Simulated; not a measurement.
# OCH3 on Zr(0001), fcc start, 2x2 cell: work function, bands and core levels

Wanted: core-level shifts and unfolded surface bands for OCH3 on Zr(0001), fcc start, 2x2 cell.

Main program and level: unnamed code; DFT, PBE, plane-wave PAW, default files, scalar-relativistic.

Report form: the programs' logs are mostly left out.

**1. The structure**

The cell holds 4 atoms: 4 Zr. Cell: a = 3.230 Å, b = 3.230 Å, c = 22.755 Å, α = 90.0°, β = 90.0°, γ = 60.0°. It derives from Zr. Vacuum lies along c.

As a file:

```cif
data_structure
_symmetry_space_group_name_H-M 'P 1'
_symmetry_Int_Tables_number 1
_cell_length_a 3.2300
_cell_length_b 3.2300
_cell_length_c 22.7550
_cell_angle_alpha 90.000
_cell_angle_beta 90.000
_cell_angle_gamma 60.000
_cell_volume 205.59
loop_
_atom_site_label
_atom_site_type_symbol
_atom_site_fract_x
_atom_site_fract_y
_atom_site_fract_z
_atom_site_occupancy
Zr1 Zr 0.00000 0.00000 0.67040 1
Zr2 Zr 0.66667 0.66667 0.55680 1
Zr3 Zr 0.00000 0.00000 0.44320 1
Zr4 Zr 0.66667 0.66667 0.32960 1
```

**2. The clean face**

The clean face is the reference for what the added atoms change.

input.yaml

```yaml
crystal:
  lattice:
    - [3.23, 0.0, 0.0]
    - [1.615, 2.7972620542, 0.0]
    - [0.0, 0.0, 22.755]
  atoms:
    - { symbol: Zr, position: [0.0, 0.0, 0.670402109] }
    - { symbol: Zr, position: [0.666666667, 0.666666667, 0.556800703] }
    - { symbol: Zr, position: [0.0, 0.0, 0.443199297] }
    - { symbol: Zr, position: [0.666666667, 0.666666667, 0.329597891] }
kpoints:
  mp_grid: { grid: [18, 18, 1] }
scf:
  occupations: { method: fermi_dirac, width: 0.05 }
  n_extra_bands: 12
hamiltonian:
  xc: pbe
  pseudopotentials: { kind: paw }
output:
  forces: true
  write_potential: true
  volumetric_format: []
  dos:
    projected: true
    de: 0.05
    e_range: [-30, 12]
    method: { smearing: { sigma: 0.1, scheme: gaussian } }
efield:
  axis: 3
  dipole_correction: true
relax:
  f_tol: 0.03
  max_steps: 50
  constraints: [{ sites: [2, 3] }]
```

The run is started by

```bash
dft run input.yaml --threads 8 --pin off --max-ram 20480MiB --backend cpu --events-out ev --progress --plain --runs-dir out
```

The job ended after 8.7 s (8 threads of Arm Neoverse V2, shared host; peak memory 0.82 GiB; 63 s of CPU time).

Step by step:

```tsv
step	energy less that of the first step (eV)	largest force component (eV/Å)
1	0.0000	0.6210
2	-0.0241	0.5316
3	-0.0446	0.0689
4	-0.0452	0.0247
```

Forces are held to the 6 operations that the run works with; a distortion that breaks them can't arise in this run.

The atoms that moved most (Å):

```tsv
atom	dx	dy	dz	length
Zr2	0.000	0.000	0.090	0.090
Zr1	0.000	0.000	-0.063	0.063
```

This step gave:

```yaml
free_energy: -16733.4937 eV
energy_at_zero_smearing: -16733.4638 eV
smearing_term_ts: 0.05965 eV
fermi_energy: 4.186 eV
symmetry_operations: 6
zero_of_energy: Fermi level
share_of_occupied_states_in_no_projected_shell: 0.0069 of the occupied states in the window
dos_at_the_fermi_level: 7.377 states/eV/cell
work_function_upper_face: 4.159 eV
work_function_lower_face: 4.181 eV
```

Maxima picked by a test of local sharpness, so broad peaks and shoulders can be missing; peaks within 0.45 eV of a curve's cut are left out. Valence peaks, by row:

```tsv
photon energy (eV)	binding energy (eV)	height (% of the maximum within 13 eV)	main shell	its share (%)
21.2	2	73.9	Zr 4d	99.85
21.2	0.85	100	Zr 4d	99.88
40.8	26.7	453.9	Zr 4p	99.34
40.8	2	73.7	Zr 4d	98.97
40.8	0.9	100	Zr 4d	99.45
1487	26.7	1473	Zr 4p	99.77
1487	2	76.46	Zr 4d	92.53
1487	0.85	100	Zr 4d	96.05
5415	26.7	4431	Zr 4p	99.88
5415	2.15	90.43	Zr 4d	63.11
5415	0.85	100	Zr 4d	81.09
```

The planar mean, electrostatic potential oscillates, so the rows of the table below give means over windows of 1 Å about each position, cut where the curve ends. Its maxima inside the range that stand out by 2 % of the span (Å: eV): 8.8: -0.0689, 11.4: 0.223, 13.9: -1.02. Its minima: 7.5: -18.1, 10.1: -17.9, 12.8: -17.8, 15.2: -18.1.

From the Fermi level. Planar mean, electrostatic potential against z; means over each step:

z (Å), planar mean, electrostatic potential (eV) and a bar from the least value:
```
        0        4.2 ##############################
        1        4.2 ##############################
        2        4.2 ##############################
        3        4.2 ##############################
        4        4.1 ##############################
        5        3.9 #############################
        6        1.6 ##########################
        7      -10.9 #######
        8      -10.5 #######
        9       -2.3 ####################
       10      -15.2 
       11       -4.0 #################
       12       -6.2 ##############
       13      -14.0 ##
       14       -2.7 ###################
       15      -14.7 #
       16       -5.7 ###############
       17        2.8 ############################
       18        4.0 ##############################
       19        4.1 ##############################
       20        4.2 ##############################
       21        4.2 ##############################
       22        4.2 ##############################
```

The spectra weight each projected shell by its atomic cross section (Dirac–Hartree–Slater) and angular factor, for unpolarised light with the analyser at 45° from the beam. Broadening, on top of any smearing of the DOS itself: a Gaussian of 0.35 eV and a Lorentzian of 0.2 eV plus 0 times the binding energy (full widths), Fermi edge at 20 K. Each atom is damped by exp[−depth/(λ cos θ)], θ = 30° from the normal, λ from the universal curve. Curves are cut 10 eV under the photon energy, above any shell that the free atom's threshold puts out of reach, or at the lower edge of the window: 11.2 eV at 21.2 eV, 29.1 eV at 40.8 eV, 29.1 eV at 1486.7 eV and 29.1 eV at 5414.7 eV. Dipole terms alone, which is rough above 3 keV; no background, satellites or final-state effects.

How the area divides among the shells (%):

```tsv
shell	21.2 eV	40.8 eV	1486.7 eV	5414.7 eV
Zr 5s	0.1	0.4	1.1	2.1
Zr 4p	0.0	68.6	87.1	94.2
Zr 4d	99.8	31.0	11.7	3.5
```

At the Fermi level the DOS is 7.38 states/eV a cell, and on the broadened curves Zr 4d holds 86 % of the total there.

**3. Relaxation**

System of this step: Zr16H3CO. The cell holds 21 atoms: 3 H, 1 C, 1 O and 16 Zr. Its edges and angles: a = 6.460 Å, b = 6.460 Å, c = 25.705 Å, α = 90.0°, β = 90.0°, γ = 60.0°. It derives from Zr. How the cell was made: adsorbate; added: OCH3; site: fcc; coverage 0.25 monolayer; cell: 2x2; on one face. Regions: ad, 5 atoms (3 H, 1 C and 1 O); L1, 4 atoms (4 Zr); L2, 4 atoms (4 Zr); L3, 4 atoms (4 Zr); rest, 4 atoms (4 Zr). Vacuum lies along c.

The cut or typed positions aren't at rest, and spectra shift with geometry, so the relaxation comes first. 8 atoms are held to stand for the bulk. A dipole correction cancels the field between unlike faces.

input.yaml

```yaml
crystal:
  lattice:
    - [6.46, 0.0, 0.0]
    - [3.23, 5.5945241084, 0.0]
    - [0.0, 0.0, 25.705]
  atoms:
    - { symbol: H, position: [0.329158982, 0.166666667, 0.708227971] }
    - { symbol: H, position: [0.011024779, 0.325750797, 0.708227971] }
    - { symbol: H, position: [0.167633235, 0.007582537, 0.708227971] }
    - { symbol: C, position: [0.167765147, 0.166666667, 0.693444855] }
    - { symbol: O, position: [0.169152264, 0.166666667, 0.638202684] }
    - { symbol: Zr, position: [0.0, 0.0, 0.593464307] }
    - { symbol: Zr, position: [0.5, 0.0, 0.593464307] }
    - { symbol: Zr, position: [0.0, 0.5, 0.593464307] }
    - { symbol: Zr, position: [0.5, 0.5, 0.593464307] }
    - { symbol: Zr, position: [0.833333333, 0.333333333, 0.492900214] }
    - { symbol: Zr, position: [0.333333333, 0.333333333, 0.492900214] }
    - { symbol: Zr, position: [0.833333333, 0.833333333, 0.492900214] }
    - { symbol: Zr, position: [0.333333333, 0.833333333, 0.492900214] }
    - { symbol: Zr, position: [0.0, 0.0, 0.392336121] }
    - { symbol: Zr, position: [0.5, 0.0, 0.392336121] }
    - { symbol: Zr, position: [0.0, 0.5, 0.392336121] }
    - { symbol: Zr, position: [0.5, 0.5, 0.392336121] }
    - { symbol: Zr, position: [0.833333333, 0.333333333, 0.291772029] }
    - { symbol: Zr, position: [0.333333333, 0.333333333, 0.291772029] }
    - { symbol: Zr, position: [0.833333333, 0.833333333, 0.291772029] }
    - { symbol: Zr, position: [0.333333333, 0.833333333, 0.291772029] }
kpoints:
  mp_grid: { grid: [6, 6, 1] }
scf:
  occupations: { method: fermi_dirac, width: 0.05 }
  n_extra_bands: 16
hamiltonian:
  xc: pbe
  pseudopotentials: { kind: paw }
output:
  forces: true
  write_potential: true
  volumetric_format: []
efield:
  axis: 3
  dipole_correction: true
relax:
  f_tol: 0.03
  max_steps: 45
  constraints: [{ sites: [13, 14, 15, 16, 17, 18, 19, 20] }]
```

Run time: 6.4 min. Hardware: 8 threads; peak memory 4.6 GiB; 50 min of CPU time.

This run has no spin polarisation although its electron count is odd.

Step by step:

```tsv
step	energy less that of the first step (eV)	largest force component (eV/Å)
1	0.0000	0.9612
2	-0.2368	0.5084
3	-0.2917	0.2384
4	-0.2956	0.1759
5	-0.2973	0.0143
6	-0.2973	0.0146
7	-0.2954	0.2813
8	-0.2983	0.0347
9	-0.2981	0.1632
10	-0.2978	0.0914
11	-0.2987	0.0051
12	-0.2993	0.0358
13	-0.2995	0.1112
14	-0.3002	0.0488
15	-0.3005	0.0075
16	-0.3008	0.0147
```

Relaxation steps 7, 9, 10 were tried and not accepted.

The atoms that moved most (Å):

```tsv
atom	dx	dy	dz	length
H1	-0.111	-0.442	0.100	0.467
H3	-0.344	0.298	0.099	0.466
H2	0.405	0.144	0.099	0.441
Zr9	0.000	0.000	-0.141	0.141
C4	-0.007	0.000	0.111	0.111
Zr11	-0.020	-0.011	0.093	0.095
Zr13	0.001	0.023	0.093	0.095
Zr10	0.020	-0.012	0.093	0.095
```

This step gave:

| Item | Value |
| --- | --- |
| free energy | -67802.3970 eV |
| energy at zero smearing | -67802.2843 eV |
| smearing term TS | 0.2254 eV |
| Fermi energy | 3.845 eV |
| symmetry operations | 1 |
| work function, upper face | 3.004 eV |
| work function, lower face | 4.203 eV |

The relaxation ends 14 meV an atom lower, with a largest force component of 0.015 eV/Å on the free atoms. For the work function, upper face, step 2 gave 4.16 eV; this run, with 21 atoms, gives 3.00 eV (-28 %).

**4. Bands by layer**

The main run: bands along the zone's path, each state's share in the top and middle regions, the DOS and the planar potential. The cell holds 4 small cells, so the bands are unfolded.

input.yaml

```yaml
crystal:
  lattice:
    - [6.46, 0.0, 0.0]
    - [3.23, 5.5945241084, 0.0]
    - [0.0, 0.0, 25.705]
  atoms:
    - { symbol: H, position: [0.3514156433, 0.0876674342, 0.7121057093] }
    - { symbol: H, position: [0.0608881403, 0.3514317287, 0.7120979248] }
    - { symbol: H, position: [0.087652196, 0.0609033341, 0.7120925962] }
    - { symbol: C, position: [0.1666634844, 0.1666653227, 0.6977682843] }
    - { symbol: O, position: [0.1667064775, 0.1666596021, 0.6415239757] }
    - { symbol: Zr, position: [-0.0014344162, -0.0015985171, 0.5925058555] }
    - { symbol: Zr, position: [0.5030399021, -0.0014369231, 0.5925104444] }
    - { symbol: Zr, position: [-0.0016000793, 0.503030251, 0.5925074672] }
    - { symbol: Zr, position: [0.5000285433, 0.499996545, 0.5879796302] }
    - { symbol: Zr, position: [0.837439718, 0.3311939582, 0.4965035724] }
    - { symbol: Zr, position: [0.3312148269, 0.3313833514, 0.4965070975] }
    - { symbol: Zr, position: [0.8333499889, 0.8333298872, 0.4955261728] }
    - { symbol: Zr, position: [0.3313898551, 0.8374177733, 0.4965057988] }
    - { symbol: Zr, position: [0.0, 0.0, 0.392336121] }
    - { symbol: Zr, position: [0.5, 0.0, 0.392336121] }
    - { symbol: Zr, position: [0.0, 0.5, 0.392336121] }
    - { symbol: Zr, position: [0.5, 0.5, 0.392336121] }
    - { symbol: Zr, position: [0.833333333, 0.333333333, 0.291772029] }
    - { symbol: Zr, position: [0.333333333, 0.333333333, 0.291772029] }
    - { symbol: Zr, position: [0.833333333, 0.833333333, 0.291772029] }
    - { symbol: Zr, position: [0.333333333, 0.833333333, 0.291772029] }
kpoints:
  mp_grid: { grid: [6, 6, 1] }
scf:
  occupations: { method: fermi_dirac, width: 0.05 }
  n_extra_bands: 27
hamiltonian:
  xc: pbe
  pseudopotentials: { kind: paw }
output:
  forces: true
  write_potential: true
  volumetric_format: []
  dos:
    projected:
      site_lists:
        adsorbate: [0, 1, 2, 3, 4]
        layer_1: [5, 6, 7, 8]
        layer_2: [9, 10, 11, 12]
        layer_3: [13, 14, 15, 16]
        other_layers: [17, 18, 19, 20]
    de: 0.05
    e_range: [-30, 12]
    method: { smearing: { sigma: 0.15, scheme: gaussian } }
  eigenstates:
    kpoints:
      - [0.33333333, -0.33333333, 0.0]
      - [0.25, -0.375, 0.0]
      - [0.16666667, -0.41666667, 0.0]
      - [0.08333333, -0.45833333, 0.0]
      - [0.0, 0.5, 0.0]
      - [-0.08333333, 0.45833333, 0.0]
      # [... 29 more points ...]
      - [0.25, 0.5, 0.0]
      - [0.29166667, -0.41666667, 0.0]
    e_range: [-8.0, 4.0]
    unfold:
      supercell_matrix: [[2, 0, 0], [0, 2, 0], [0, 0, 1]]
      layers:
        axis: 3
        edges: [0.13616, 0.384167, 0.406848, 0.59703, 0.617015, 0.867716]
efield:
  axis: 3
  dipole_correction: true
```

It took 2.6 min on 8 threads; peak memory 7.3 GiB; 20 min of CPU time.

Numbers from this step:

```yaml
fermi_energy: 3.847 eV
share_of_occupied_states_in_no_projected_shell: 0.0075 of the occupied states in the window
dos_at_the_fermi_level: 27.21 states/eV/cell
```

A(k,E), total over k along the path and E. Zero: Fermi level.

Ten even steps from '_' (0.0 eV⁻¹) to '@' (10.6 eV⁻¹), each cell a mean:
```
......____..--++++--::::....::--====::....::------::........
____..::--::..::==**%%##########==::::::====--------::..____
......::::::::::::--++%%@@@@**==----------::::::::----::....
====----------::--==++------==++==::::::::........::::--====
======::......::----::::::::::--------::............----====
::::----====------::....__....::----::..............::----::
==========++==::..________________::----::::::....::::::--==
++==--::....::..______________________..::::::::::::::====++
::::====::::..::..________________..::::::........::------::
______..::..__......____________..::....::--------==--..____
__________......__......__....::..__....::--------..________
____________......__..::::::..____........__________________
______________......____________..__..______________________
________________..__....__......__..________________________
__________________..____..____....__________________________
__________________..::......::..____________________________
________________________....________________________________
____________________________________________________________
____________________________________________________________
____________________________________________________________
____________________________________________________________
____________________________________________________________
```
Columns: k along the path (Å⁻¹) from 0 to 3.07; rows upwards: E (eV) from -7.7 to 1.82.

A(k,E), top over k along the path and E. Zero: Fermi level.

Values in eV⁻¹, 12 rows by 16 columns, each cell a mean:
```
0.12 0.12 0.17 0.27 0.34 0.21 0.19 0.19 0.23 0.18 0.13 0.23 0.21 0.22 0.15 0.12
0.24 0.21 0.15 0.16 0.21 0.31 0.29 0.31 0.31 0.25 0.25 0.25 0.22 0.25 0.29 0.25
0.29 0.29 0.23 0.19 0.30 0.46 0.55 0.52 0.39 0.26 0.23 0.18 0.17 0.18 0.21 0.28
0.16 0.17 0.25 0.28 0.18 0.10 0.08 0.08 0.13 0.21 0.19 0.11 0.09 0.09 0.12 0.16
0.08 0.08 0.07 0.10 0.07 0.03 0.03 0.03 0.04 0.08 0.10 0.10 0.09 0.11 0.10 0.08
0.03 0.03 0.03 0.05 0.09 0.09 0.06 0.06 0.10 0.07 0.06 0.08 0.09 0.08 0.05 0.03
0.02 0.02 0.02 0.02 0.05 0.07 0.10 0.09 0.05 0.04 0.02 0.02 0.02 0.02 0.02 0.02
0.03 0.03 0.03 0.03 0.04 0.06 0.07 0.07 0.05 0.04 0.04 0.04 0.04 0.04 0.04 0.03
0.52 0.52 0.50 0.48 0.46 0.44 0.42 0.42 0.44 0.47 0.49 0.50 0.50 0.51 0.52 0.52
0.02 0.02 0.02 0.02 0.02 0.02 0.02 0.02 0.02 0.02 0.02 0.02 0.02 0.02 0.02 0.02
0.01 0.01 0.01 0.01 0.00 0.00 0.01 0.01 0.00 0.00 0.01 0.01 0.01 0.01 0.01 0.01
0.00 0.00 0.00 0.00 0.00 0.00 0.00 0.00 0.00 0.00 0.00 0.00 0.00 0.00 0.00 0.00
```
Columns: k along the path (Å⁻¹) from 0 to 3.07; rows upwards: E (eV) from -7.7 to 1.82.

A(k,E), middle over k along the path and E. Zero: Fermi level.

Values in eV⁻¹, 12 rows by 16 columns, each cell a mean:
```
0.65 0.83 0.97 1.36 2.42 2.50 2.11 2.22 2.52 1.66 1.23 1.60 1.51 1.27 0.82 0.64
0.68 0.84 1.10 1.28 1.35 2.53 3.62 3.34 1.93 1.50 1.66 1.33 1.20 1.29 1.02 0.71
1.57 1.58 1.18 1.05 1.42 1.21 0.67 0.83 1.43 1.17 0.71 0.49 0.49 0.80 1.57 1.56
2.55 2.05 2.09 1.78 0.98 0.29 0.15 0.18 0.51 1.24 1.37 1.25 1.26 1.29 1.50 2.54
1.95 2.10 1.30 1.11 0.56 0.10 0.07 0.08 0.17 0.78 1.06 0.91 0.79 1.07 2.02 1.92
0.12 0.22 0.95 0.65 0.69 0.74 0.35 0.51 0.87 0.61 1.00 1.79 1.99 1.72 0.63 0.13
0.03 0.04 0.11 0.61 0.51 0.43 0.74 0.59 0.42 0.63 0.63 0.20 0.15 0.10 0.05 0.04
0.02 0.02 0.02 0.09 0.58 0.46 0.48 0.48 0.52 0.44 0.05 0.04 0.04 0.03 0.02 0.02
0.03 0.03 0.04 0.05 0.13 0.62 0.65 0.66 0.42 0.07 0.05 0.05 0.05 0.05 0.04 0.03
0.01 0.01 0.01 0.01 0.02 0.04 0.08 0.06 0.02 0.01 0.01 0.01 0.01 0.01 0.01 0.01
0.01 0.01 0.01 0.01 0.01 0.01 0.01 0.01 0.01 0.01 0.01 0.01 0.01 0.01 0.01 0.01
0.00 0.00 0.00 0.00 0.01 0.01 0.01 0.01 0.01 0.01 0.00 0.00 0.00 0.00 0.00 0.00
```
Columns: k along the path (Å⁻¹) from 0 to 3.07; rows upwards: E (eV) from -7.7 to 1.82.

A(k,E), bottom over k along the path and E. Zero: Fermi level.

Ten even steps from '_' (0.00 eV⁻¹) to '@' (3.67 eV⁻¹), each cell a mean:
```
......____..==++++==::......::--++==--::::--==++==::........
______..::::....::++##########**--......--==------==::______
____::--::....::::::++%%@@@@**--::::::::--::::::::--==--..__
%%##**----------==****==--==++**++------::::::..::----**%%%%
**++++--......==++==----==----========--::..........::--==**
::::--==**++++==--::....____....--==::..____..........::--::
========++**++::..________________::----::..........::::--==
++==::........________________________..::--::::::::--++==++
..::--==::......__________________....::......::::------::..
______..::::__......____________..::....::------==--::______
__________..::....::..______......__..::::------::..________
____________......__..::..::::..__::....____________________
______________......____..____..::__..______________________
________________..__::......::..__..________________________
__________________..____....____..__________________________
____________________....____..______________________________
________________________..__________________________________
____________________________________________________________
____________________________________________________________
____________________________________________________________
____________________________________________________________
____________________________________________________________
```
Columns: k along the path (Å⁻¹) from 0 to 3.07; rows upwards: E (eV) from -7.7 to 1.82.

(Continued in part 2 of 2.)

[Logs are printed without paths, hosts, clocks, repeated set-up lines and the standing remarks that a program may print on its own settings, such as how far it seeks lower states.]

[Hosts, paths, dates, database ids (printed as entryN), source tags and the programs' standing remarks are cut or masked in the printed files.]

[Maps of the electrostatic potential energy from the program leave out the sawtooth potential of an applied field or a dipole correction, so their vacuum need not be flat; work functions include it.]
